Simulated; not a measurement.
## What CsPbCl3 (model cell, started as cubic perovskite with Pb in the octahedra) distorts into

Wanted: the energy along a soft mode of CsPbCl3 (model cell, started as cubic perovskite with Pb in the octahedra) and the structure at the end.

Main program and level: unnamed code; DFT PBEsol, scalar-relativistic, plane waves, PAW.

## 1. The structure

The structure is cubic, space group Pm-3m (No. 221). Conventional cell: a = 5.626 Å, b = 5.626 Å, c = 5.626 Å, α = 90.00°, β = 90.00°, γ = 90.00°. Nearest to Cs lie 12 Cl at 3.98 Å. Nearest to Pb lie 6 Cl at 2.81 Å. Cl has 2 Pb at 2.81 Å and 4 Cs at 3.98 Å nearest. Farther neighbours and most contacts between anions are not listed.

## 2. Phonons on a q mesh

The cell comes from relaxations at this level that are not shown. The mesh has a single point along some directions, so zone-edge points there are not solved. Linear response on a 1×1×1 q mesh gives force constants as far as a supercell of that size would.

input.yaml reads:

```yaml
crystal:
  lattice:
    - [5.6255042697, 0.0, 0.0]
    - [0.0, 5.6255042697, 0.0]
    - [0.0, 0.0, 5.6255042697]
  atoms:
    - { symbol: Cs, position: [0.0, 0.0, 0.0] }
    - { symbol: Pb, position: [0.5, 0.5, 0.5] }
    - { symbol: Cl, position: [0.5, 0.5, 0.0] }
    - { symbol: Cl, position: [0.5, 0.0, 0.5] }
    - { symbol: Cl, position: [0.0, 0.5, 0.5] }
kpoints:
  mp_grid: { grid: [4, 4, 4] }
hamiltonian:
  xc: pbesol
scf:
  occupations: { method: fixed }
output:
  eigenvalues: true
phonons:
  method: dfpt
  dielectric: true
  rigid_motions: translations
  qmesh: [1, 1, 1]
  temperatures: { t_max: 1000, t_step: 50 }
  qpath:
    path:
      - [[0.0, 0.0, 0.0], [0.0, 0.5, 0.0], [0.5, 0.5, 0.0], [0.0, 0.0, 0.0], [0.5, 0.5, 0.5], [0.0, 0.5, 0.0]]
      - [[0.5, 0.5, 0.5], [0.5, 0.5, 0.0]]
    npoints: 10
```

Command:

```console
$ dft run input.yaml --threads 8 --pin off --max-ram 14336MiB --backend cpu --events-out ev --progress --plain --runs-dir out
```

Numbers of over 12 decimals in the logs are rounded to 6 here.

What it wrote:

```text
Engine: dft, x86_64-unknown-linux-gnu
Pseudopotentials: kind: paw
Pseudopotential: Cs, paw, valence charge 9, recommended cutoff 420 eV (normal), Cs.paw
Pseudopotential: Pb, paw, valence charge 14, recommended cutoff 420 eV (normal), Pb.paw
Pseudopotential: Cl, paw, valence charge 7, recommended cutoff 420 eV (normal), Cl.paw
Functional definition: PBEsol
  exchange = pbesol_x
  correlation = pbesol_c
Crystal: 5 atoms, lattice volume = 178.026 Å³
Basis set: ecut = 420 eV, 3431 PW (Γ), exchange–correlation on 80×80×80 points (8 copies of the dense FFT grid, shifted against one another)
Bands: 27, of which v1, the nominal top of the filled ones, is band 22 counted from 1 (21 counted from 0)
Symmetry: 48 space group operations
k-points: 30 of 64 (irreducible under 2 space group operations, time reversal used)
Non-local potential: Cs, projectors of the file, l = 0: 3, l = 1: 2, l = 2: 2, l = 3: 2
Non-local potential: Pb, projectors of the file, l = 0: 2, l = 1: 2, l = 2: 2, l = 3: 2
Non-local potential: Cl, projectors of the file, l = 0: 2, l = 1: 2, l = 2: 2
PAW form: soft (Blöchl's): semilocal exchange-correlation on the pseudo side does not see the compensation charge
PAW frozen core: Cs, regenerated for the run's functional, and the local potential with it (the file was generated under x = pbe(κ = 0.804, μ = 0.219515), c = pbe(β = 0.066725))
PAW frozen core: Pb, regenerated for the run's functional, and the local potential with it (the file was generated under x = pbe(κ = 0.804, μ = 0.219515), c = pbe(β = 0.066725))
PAW frozen core: Cl, regenerated for the run's functional, and the local potential with it (the file was generated under x = pbe(κ = 0.804, μ = 0.219515), c = pbe(β = 0.066725))
PAW one-centre angular grid: Cs, 194 points (default); XC on 64 Gauss nodes
PAW one-centre angular grid: Pb, 590 points (default); XC on 64 Gauss nodes
PAW one-centre angular grid: Cl, 110 points (default); XC on 64 Gauss nodes
Initial density: superposition of atomic densities (neutral atoms: chi_scale 0, normalization atom), corrected by the library's trained network
Initial wavefunctions: pseudopotential atomic-orbital guess
Functional: x = pbesol(κ = 0.804, μ = 0.123457), c = pbesol(β = 0.046)
SCF iter   1: F=—  HF=-20530.609105 eV  |F-HF|=—  |Δ(HF+E_count)|=         —  Δρ=2.90e-3  dr2=2.37e-2  ethr=1.77e-3  ⟨swp⟩=5.0  Hψ=3380  notcnv=0  defer=76
preconditioner: auto → Resta (q_TF=auto, 2.161 Å⁻¹)  ε∞=2.9  [insulator: Δε(μ)=1.788 eV  Ē_g=13.082 eV  n_scr=26 (ndim 8)  ℏωp=18.0 eV  f_vac=0.063  ε∞_Penn≈2.9]
SCF iter   2: F=—  HF=-20530.601579 eV  |F-HF|=—  |Δ(HF+E_count)|=   7.53e-3  Δρ=9.57e-4  dr2=1.87e-3  ethr=5.38e-5  ⟨swp⟩=2.2  Hψ=1431  notcnv=0  defer=89
SCF iter   3: F=—  HF=-20530.601324 eV  |F-HF|=—  |Δ(HF+E_count)|=   2.55e-4  Δρ=3.23e-4  dr2=1.52e-4  ethr=4.25e-6  ⟨swp⟩=2.1  Hψ=1455  notcnv=0  defer=88
SCF iter   4: F=—  HF=-20530.601382 eV  |F-HF|=—  |Δ(HF+E_count)|=   5.78e-5  Δρ=7.53e-5  dr2=1.20e-5  ethr=3.46e-7  ⟨swp⟩=2.3  Hψ=1389  notcnv=0  defer=84
SCF iter   5: F=—  HF=-20530.601394 eV  |F-HF|=—  |Δ(HF+E_count)|=   1.20e-5  Δρ=1.54e-5  dr2=4.36e-7  ethr=2.72e-8  ⟨swp⟩=2.1  Hψ=1205  notcnv=0  defer=54
SCF iter   6: F=—  HF=-20530.601397 eV  |F-HF|=—  |Δ(HF+E_count)|=   2.51e-6  Δρ=1.82e-6  dr2=9.62e-9  ethr=9.90e-10  ⟨swp⟩=2.0  Hψ=1434  notcnv=0  defer=41
SCF iter   7: F=—  HF=-20530.601397 eV  |F-HF|=—  |Δ(HF+E_count)|=   1.06e-8  Δρ=5.21e-7  dr2=5.87e-10  ethr=2.19e-11  ⟨swp⟩=2.0  Hψ=1394  notcnv=0  defer=41
SCF iter   8: F=-20530.601397 eV  HF=-20530.601397 eV  |F-HF|=2.91e-11  |Δ(HF+E_count)|=  4.22e-10  Δρ=8.00e-8  dr2=1.65e-11  ethr=1.00e-12  ⟨swp⟩=14.9  Hψ=5939  notcnv=0
SCF 1 converged in 8 iterations: F = -20530.601397 eV  dr2 = 1.65e-11
  greatest PAW one-centre occupation: 0.983 electrons in one spin orbital (limit 2), on the Pb atom at site 1 (counted from 0), in its partial waves of l = 2
DFPT response loops at Γ: preconditioner auto → Resta (q_TF=auto, 2.161 Å⁻¹)  ε∞=5.7 (no band partly filled); β = 1.00, the filter's whole step (`scf.mixing.beta` (0.50) is not read by the response loops at its default; to damp them type it under 1.00, their step now; it binds the ground state too); Broyden in place of MSR1
── the response to a field inside a basis, on 10×10×10 k-points: an SCF that follows is theirs, and a resumed run solves both again ──
Bands: 23, of which v1, the nominal top of the filled ones, is band 22 counted from 1 (21 counted from 0)
k-points: 35 of 1000
Initial density: handed on by an earlier stage of this run
Initial wavefunctions: pseudopotential atomic-orbital guess (no wavefunctions were taken with the density)
Eigensolver: Dense (35 Hₖ)
SCF iter   1: F=—  HF=-20530.614330 eV  |F-HF|=—  |Δ(HF+E_count)|=         —  Δρ=3.96e-4  dr2=2.68e-4  ethr=1.00e-1
preconditioner: auto → Resta (q_TF=auto, 2.161 Å⁻¹)  ε∞=3.3  [insulator: Δε(μ)=2.140 eV  Ē_g=11.808 eV  n_scr=26 (ndim 8)  ℏωp=18.0 eV  f_vac=0.062  ε∞_Penn≈3.3]
SCF iter   2: F=—  HF=-20530.614269 eV  |F-HF|=—  |Δ(HF+E_count)|=   6.09e-5  Δρ=1.85e-4  dr2=4.43e-5  ethr=6.10e-7
SCF iter   3: F=—  HF=-20530.614261 eV  |F-HF|=—  |Δ(HF+E_count)|=   8.50e-6  Δρ=4.00e-5  dr2=3.37e-6  ethr=1.01e-7
SCF iter   4: F=—  HF=-20530.614260 eV  |F-HF|=—  |Δ(HF+E_count)|=   5.60e-7  Δρ=6.68e-6  dr2=1.68e-7  ethr=7.65e-9
SCF iter   5: F=-20530.614260 eV  HF=-20530.614260 eV  |F-HF|=2.84e-10  |Δ(HF+E_count)|=  5.93e-10  Δρ=1.76e-6  dr2=1.20e-8  ethr=3.83e-10
SCF 1 converged in 5 iterations: F = -20530.614260 eV  dr2 = 1.20e-8
DFPT response loops at Γ: preconditioner auto → Resta (q_TF=auto, 2.161 Å⁻¹)  ε∞=5.3 (no band partly filled); β = 1.00, the filter's whole step (`scf.mixing.beta` (0.50) is not read by the response loops at its default; to damp them type it under 1.00, their step now; it binds the ground state too); Broyden in place of MSR1
WARN: field response: inside a basis, on 10×10×10 points, no mesh in reach settles it: take ε∞, Z* and everything formed from them with what they may err, as stated (eps_inf_uncertainty, zstar_uncertainty_e), and compare with field_mesh: kpoints on a denser kpoints.mp_grid
WARN: field response: ε∞ stands inside a basis, on 10×10×10 points; the force constants stand on the 4×4×4 k-mesh, whose period is 9.40 times the interband length at k = (-0.5000, -0.5000, -0.5000), direct gap 1.844 eV, under 14: take them and everything formed from them as unconverged, and compare with a denser kpoints.mp_grid
SCF converged after 8 iterations
Free energy (F): -20530.601397 eV
Harris-Foulkes:  -20530.601397 eV  (|F-HF|=2.91e-11)
Internal energy: -20530.601397 eV  (E = F + TS)
E sigma→0 (E₀):  -20530.601397 eV
Fermi energy:    3.857943 eV
--- Per-component energies (eV) ---
  E_band       = -241.672394
  E_kinetic    = 911.131693
  E_local      = -2682.404085  (includes V_loc(G=0)·N_el)
  E_nonlocal   = 470.214982
  E_hartree    = 1012.946141
  E_xc         = -710.300819
  E_vxc        = -623.443914  (∫ρ·V_xc dr)
  E_paw        = -17161.107439  (= ΣΔE_a)
  E_vpaw       = -343.063742  (= ΣTr[D̂ρ^β])
  E_aug_tail   = 0.000328  (compensation charges beyond the density's cutoff)
  E_ewald      = -2371.523770
  E_core_change = 0.441573  (= ΣΔE_core)
  E_smearing   = -0.000000  (= −TS)
  E_closure    = -0.000000  (closes the sum)
  Σ components = -20530.601397   (vs F -20530.601397, Δ=0.00e0)
--- Band table (eV; the first three rows and the last of 30) ---
  k-point 0: bands = [... 18 lower, 1.3058, 1.4097, 1.4097, 1.4097, 7.1207, 8.1366, 8.1366, 9.0196, ... 1 higher]
  k-point 1: bands = [... 18 lower, 1.2551, 1.3554, 1.3554, 1.4918, 7.6229, 8.4225, 8.5427, 8.6538, ... 1 higher]
  k-point 2: bands = [... 18 lower, 1.2036, 1.3015, 1.3015, 2.2045, 6.7922, 8.4966, 9.0517, 9.1072, ... 1 higher]
  k-point 29: bands = [... 18 lower, 1.7335, 1.7335, 1.7335, 3.8579, 5.7015, 5.7015, 5.7015, 8.8870, ... 1 higher]
--- Phonons (Γ-DFPT): 4 representative perturbations + reference, on 30 of 64 k-points (Σ response iterations 12) ---
  k mesh reduced under 2 symmetry operations, with k and −k counted as one. Each operation leaves every solved perturbation unchanged. A smaller set is not considered because the run solves the response to a homogeneous field
  ASR residual: 1.487e-4 → 0.000e0 eV/Å²; symmetrization residual: 1.421e-5 eV/Å²
  ASR residual per site (eV/Å²): 2.28e-5 1.49e-4 8.39e-5 8.39e-5 8.39e-5
  Γ frequencies (cm⁻¹): -26.35 -26.35 -26.35 -11.44 -11.44 -11.44 0.00 0.00 0.00 45.13 45.13 45.13 129.24 129.24 129.24
  ε∞ (high-frequency dielectric tensor):
        4.025301    -0.000000     0.000000
       -0.000000     4.025301     0.000000
        0.000000     0.000000     4.025301
  softest optical mode at Γ: -26.35 cm⁻¹; the repairs (sum rule, projections) moved no ω² at Γ by more than (1.51 cm⁻¹)²
  Born effective charges Z* (e; rows j = field, columns β = displacement):
    site 0:
         1.32167    0.00000    0.00000
        -0.00000    1.32167    0.00000
         0.00000    0.00000    1.32167
    site 1:
         3.95051   -0.00000    0.00000
        -0.00000    3.95051    0.00000
         0.00000    0.00000    3.95051
    site 2:
        -0.72478   -0.00000    0.00000
         0.00000   -0.72478    0.00000
         0.00000    0.00000   -3.82263
    site 3:
        -0.72478    0.00000    0.00000
        -0.00000   -3.82263    0.00000
         0.00000    0.00000   -0.72478
    site 4:
        -3.82263    0.00000    0.00000
         0.00000   -0.72478    0.00000
        -0.00000    0.00000   -0.72478
  Z* charge neutrality: 2.409e-3 e pre-enforcement
  solved inside a basis spanned on kpoints, on 10×10×10 k-points, which do not settle them: ε∞ is read to err by 3.8e-2, Z* by 4.9e-2 e (field_mesh: kpoints solves on kpoints); Z* is corrected for what the basis lacks
  optical modes at Γ without the LO–TO term, one row a degenerate level:
      ω (cm⁻¹)  modes    IR ((D/Å)²/amu)
        -26.35      3             2.6578
        -11.44      3             0.0000
         45.13      3             0.5609
        129.24      3            33.4847
  optical modes at Γ + LO–TO along q̂ = [1.0000, 0.0000, 0.0000]:
      ω (cm⁻¹)  modes    IR ((D/Å)²/amu)
        -26.35      2             1.7719
        -11.44      3             0.0000
         10.36      1             0.0768
         45.13      2             0.3739
         47.62      1             0.0308
        129.24      2            22.3231
        228.22      1            12.1269
  optical modes at Γ + LO–TO along q̂ = [0.0000, 1.0000, 0.0000]:
      ω (cm⁻¹)  modes    IR ((D/Å)²/amu)
        -26.35      2             1.7719
        -11.44      3             0.0000
         10.36      1             0.0768
         45.13      2             0.3739
         47.62      1             0.0308
        129.24      2            22.3231
        228.22      1            12.1269
  optical modes at Γ + LO–TO along q̂ = [0.0000, 0.0000, 1.0000]:
      ω (cm⁻¹)  modes    IR ((D/Å)²/amu)
        -26.35      2             1.7719
        -11.44      3             0.0000
         10.36      1             0.0768
         45.13      2             0.3739
         47.62      1             0.0308
        129.24      2            22.3231
        228.22      1            12.1269
--- Phonons (arbitrary-q DFPT): 1 irreducible q on the 1×1×1 mesh ---
  q = [0.0000, 0.0000, 0.0000] (star 1, of the zone-centre solve; hermiticity 1.14e-5, symmetrization 6.01e-6): -26.35 -26.35 -26.35 -11.44 -11.44 -11.44 -0.00 -0.00 0.00 45.13 45.13 45.13 129.24 129.24 129.24
  sum rule: each row above includes the acoustic sum rule's correction from the zone centre's row sums; it moved no ω² by more than (0.80 cm⁻¹)²
  mesh force constants: q→R imaginary residual 0.00e0; ASR residual 1.487e-4 → 0.000e0 eV/Å²; symmetrization residual 2.665e-15 eV/Å²
  interpolated dispersion: 63 rows × 15 modes
  density of states and harmonic sums: on the 11×11×11 q-mesh, interpolated from the force constants of a 1×1×1 supercell (with the dipole–dipole term)
  largest difference from the sums on the solved wave vectors: F 7.53e-1 eV, S 9.70e-4 and C_V 2.16e-4 eV/K
  zero-point energy: 0.041191 eV/cell   skipped modes (ω ≤ 0): 364, of them read as no rigid motion or as one in doubt: 361 (6.488e0 modes/cell left out, lowest -89.70 cm⁻¹)   left out of the sums: 4.33e-1 of the cell's modes: C_V's classical limit lies that fraction below 3 k_B per atom; for a crystal, a wire or a layer, F and S can be off by more, and a phonons.interpolated_qmesh denser along its periods is the remedy for the sampling
```

Wall time 2 min (8 threads of AMD EPYC 7R43, shared host); peak memory 1.2 GiB; 5.5 min of CPU time.

Reading the cycles: dr2 is the Hartree energy of the density residual (eV), the measure of convergence; HF is the Harris–Foulkes estimate of the energy, which meets the free energy F at convergence.

Numbers from this step:

- gap on the k-mesh: 1.844 eV
- volume per atom: 35.61 Å³
- sum-rule residual before enforcement: 1.49e-4 eV/Å²
- miss of the charge sum rule: 0.002409 e
- estimated error of the dielectric tensor: 0.03831
- estimated error of the Born charges: 0.04937 e
- point group: m-3m
- highest optical mode at the zone centre (no LO-TO term): 129.2 cm⁻¹
- lowest optical zone-centre mode: -26.35 cm⁻¹
- mean high-frequency dielectric constant: 4.025
- largest Born charge (third of the trace): 3.950 e
- top of the zone-centre spectrum with the field: 228.2 cm⁻¹
- lowest mode on the q mesh (acoustic modes at Γ apart): -26.35 cm⁻¹
- highest frequency at a solved wavevector (no LO-TO term at Γ): 129.2 cm⁻¹

Frequencies (cm⁻¹) solved at each irreducible wavevector; negative means imaginary. Frequencies by wavevector, by row:

| q in reciprocal lattice units | star | mode 1 | mode 2 | mode 3 | mode 4 | mode 13 | mode 14 | mode 15 |
| --- | --- | --- | --- | --- | --- | --- | --- | --- |
| 0 0 0 | 1 | -26.4 | -26.4 | -26.4 | -11.4 | 129.2 | 129.2 | 129.2 |

Symmetry leaves 1 wavevectors to solve. The lowest mode among them, the acoustic zeros apart, lies at Γ and is imaginary, 26.4i cm⁻¹, so the energy falls along it.

The log warns of the k mesh: “the force constants stand on the 4×4×4 k-mesh, whose period is 9.40 times the interband length at k = (-0.5000, -0.5000, -0.5000), direct gap 1.844 eV, under 14: take them and everything formed from them as unconverged”.

## 3. The mode frozen in, largest atomic shift 0 Å

The mode followed lies at Γ with frequency 11.4i cm⁻¹ and is 3-fold degenerate, one of the unstable modes though not the softest. At small amplitude the distorted cell has space group no. 155 by a symmetry search on the positions. The undistorted cell that holds it gives the zero of energy on the same k mesh.

input.yaml, the sections that differ from step 2:

```yaml
scf:
  occupations: { method: gaussian, width: 0.02 }
output:
  forces: true
  stress: true
  eigenvalues: true
# crystal, kpoints, hamiltonian: as in step 2
# phonons: removed
```

What it wrote:

```text
[...]
Crystal: 5 atoms, lattice volume = 178.026 Å³
Basis set: ecut = 420 eV, 3431 PW (Γ), exchange–correlation on 80×80×80 points (8 copies of the dense FFT grid, shifted against one another)
Bands: 27, of which v1, the nominal top of the filled ones, is band 22 counted from 1 (21 counted from 0)
Symmetry: 48 space group operations
[...]
k-points: 10 of 64
[...]
k-point 0: bands = [... 18 lower, 1.3058, 1.4097, 1.4097, 1.4097, 7.1208, 8.1367, 8.1367, 9.0196, ... 1 higher]
  k-point 1: bands = [... 18 lower, 1.2551, 1.3554, 1.3554, 1.4919, 7.6230, 8.4225, 8.5428, 8.6539, ... 1 higher]
  k-point 2: bands = [... 18 lower, 1.2036, 1.3015, 1.3015, 2.2046, 6.7922, 8.4967, 9.0518, 9.1072, ... 1 higher]
  k-point 9: bands = [... 18 lower, 1.7335, 1.7335, 1.7335, 3.8580, 5.7016, 5.7016, 5.7016, 8.8870, ... 1 higher]
[key lines of the parts left out:]
SCF converged after 6 iterations
Free energy (F): -20530.601397 eV
Fermi energy:    4.779666 eV
P = ⅓ Tr σ = -0.0037 GPa (-0.037 kbar)
```

The job ended after 0.89 s (8 threads; peak memory 0.66 GiB).

Numbers from this step:

* pressure: -0.003665 GPa
* energy from the undistorted cell: 0 meV/atom

At this level the gap is 1.84 eV on the k-mesh of the self-consistent run, which can miss the band edges.

## 4. The mode frozen in, largest atomic shift 0.08 Å

The atoms are moved along the unstable eigenvector, the largest shift by 0.08 Å, with the cell fixed.

input.yaml, the sections that differ from step 3:

```yaml
crystal:
  lattice:
    - [5.6255042697, 0.0, 0.0]
    - [0.0, 5.6255042697, 0.0]
    - [0.0, 0.0, 5.6255042697]
  atoms:
    - { symbol: Cs, position: [0.0, 0.0, 0.0] }
    - { symbol: Pb, position: [0.5, 0.5, 0.5] }
    - { symbol: Cl, position: [0.5100557283, 0.5100557283, 0.0] }
    - { symbol: Cl, position: [0.4899442717, 0.0, 0.4899442717] }
    - { symbol: Cl, position: [0.0, 0.4899442717, 0.5100557283] }
# kpoints, hamiltonian, scf, output: as in step 3
```

What it wrote:

```text
[...]
Crystal: 5 atoms, lattice volume = 178.026 Å³
Basis set: ecut = 420 eV, 3431 PW (Γ), exchange–correlation on 80×80×80 points (8 copies of the dense FFT grid, shifted against one another)
Bands: 27, of which v1, the nominal top of the filled ones, is band 22 counted from 1 (21 counted from 0)
Symmetry: 6 space group operations
[...]
k-points: 13 of 64 (time reversal used)
[...]
k-point 0: bands = [... 18 lower, 1.3087, 1.4065, 1.4065, 1.4176, 7.1246, 8.1373, 8.1373, 9.0177, ... 1 higher]
  k-point 1: bands = [... 18 lower, 1.2837, 1.3550, 1.3623, 1.5010, 7.6220, 8.4029, 8.5429, 8.6361, ... 1 higher]
  k-point 2: bands = [... 18 lower, 1.2484, 1.3044, 1.3075, 2.2042, 6.7862, 8.5005, 9.0468, 9.0507, ... 1 higher]
  k-point 12: bands = [... 18 lower, 1.7227, 1.7350, 1.7350, 3.8412, 5.7024, 5.7115, 5.7115, 8.9027, ... 1 higher]
[key lines of the parts left out:]
SCF converged after 6 iterations
Free energy (F): -20530.601512 eV
Fermi energy:    4.771771 eV
P = ⅓ Tr σ = -0.0175 GPa (-0.175 kbar)
```

Wall time 1.5 s (8 threads); peak memory 0.58 GiB; 8.7 s of CPU time.

Numbers from this step:

```yaml
pressure: -0.01752 GPa
gap_on_the_k_mesh: 1.861 eV
energy_from_the_undistorted_cell: -0.023 meV/atom
```

The energy, extrapolated to zero smearing, is -0.02 meV/atom against the undistorted cell.

The run ends at a pressure of -0.02 GPa, with forces up to 5.6e-4 eV/Å.

## 5. Energy along the mode, all amplitudes (two of the runs are shown above)

An imaginary frequency means negative curvature, so the energy should fall and then rise again as anharmonic terms take over.

Numbers from this step:

```yaml
depth_at_the_lowest_point_sampled: 0.023 meV/atom
largest_atomic_shift_at_that_point: 0.08 Å
```

Table of energy from the parent by largest atomic shift:

| largest atomic shift (Å) | energy from the parent (meV/atom) |
| --- | --- |
| 0.000 | 0 |
| 0.040 | -0.008 |
| 0.080 | -0.023 |
| 0.140 | -0.01 |
| 0.220 | 0.294 |
| 0.320 | 1.85 |
| 0.450 | 7.97 |

Displacement at unit largest shift by atom:

| atom | x (Å) | y (Å) | z (Å) | size |
| --- | --- | --- | --- | --- |
| Cs1 | 0.000 | 0.000 | 0.000 | 0.000 |
| Pb2 | 0.000 | 0.000 | 0.000 | 0.000 |
| Cl3 | 0.707 | 0.707 | 0.000 | 1.000 |
| Cl4 | -0.707 | 0.000 | -0.707 | 1.000 |
| Cl5 | 0.000 | -0.707 | 0.707 | 1.000 |

The lowest of the steps tried is at 0.08 Å, 0.023 meV/atom below the parent; the bottom of the well need not coincide with a step.

(Part 1 of 2 ends here.)

[Logs are printed without paths, hosts, clocks, repeated set-up lines and the standing remarks that a program may print on its own settings, such as how far it seeks lower states.]

[Hosts, paths, dates, database ids (printed as entryN), source tags and the programs' standing remarks are cut or masked in the printed files.]
